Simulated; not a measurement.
# A thicker film of BeTe (110) from two thinner ones

In a field along its normal an insulating film takes a dipole p. Written as a length, p/(ε₀AE), it should grow by 1 − 1/ε for each ångström added.

**Method.** Plane waves with PAW datasets (the program's set soft_2), PBEsol; zincblende films relaxed at a bulk in-plane lattice constant near the measured one, then held in weak fields of both signs with a dipole correction (A is the cell's area, E the outer field).

| run | distance between the outer atoms (Å) | p/(ε₀AE) (Å) |
| --- | --- | --- |
| 5 units | 8.208 | 9.359 |
| 8 units | 14.147 | 14.511 |
| 12 units | 22.053 | ? |

**Question.** What value belongs in the row marked “?”, and how far can the other rows tell?

Two rows fix a line: slope = (14.511 − 9.359) / (14.147 − 8.208) = 0.8675, intercept 2.2385. That slope means ε = 1/(1 − 0.8675) = 7.55. At 22.053 it gives 0.8675 × 22.053 + 2.2385 = 21.369 Å, beyond the rows fitted. Rounding of the rows alone allows about ±0.003 Å there; two rows can't show whether the line holds.

The run itself gives 21.363 Å: a miss of −0.006 Å, or 0.0 % of the value. The length is met to within 1 %, though ε is more sensitive than the length: the two thickest films give ε = 7.50.

**Limits.** This is the electronic response alone. A unit is one step of the cut along the normal (a plane, a pair of planes or a cell), and the layers relax along it, away from their bulk spacing where the functional's lattice constant differs from the one held.

Measured cost of this study's runs, whether or not they are used above (PBEsol, BeTe, k-mesh 8×6×1, cutoff 420 eV), all on 4 threads of Intel Xeon Platinum 8259CL at 2.50GHz (Skylake/Cascade Lake), shared host:

| run | atoms | runs | wall time |
| --- | --- | --- | --- |
| relaxation of atoms | 10 | 3 | 77 s to 2.1 min each |
| SCF | 10 | 3 | 31 to 37 s each |
| relaxation of atoms | 16 | 1 | 4.1 min |
| SCF | 16 | 3 | 66 to 75 s each |
| relaxation of atoms | 24 | 3 | 4.8 to 9.1 min each |
| SCF and DOS | 24 | 1 | 2.4 min |
| SCF | 24 | 2 | 2.5 to 2.6 min each |
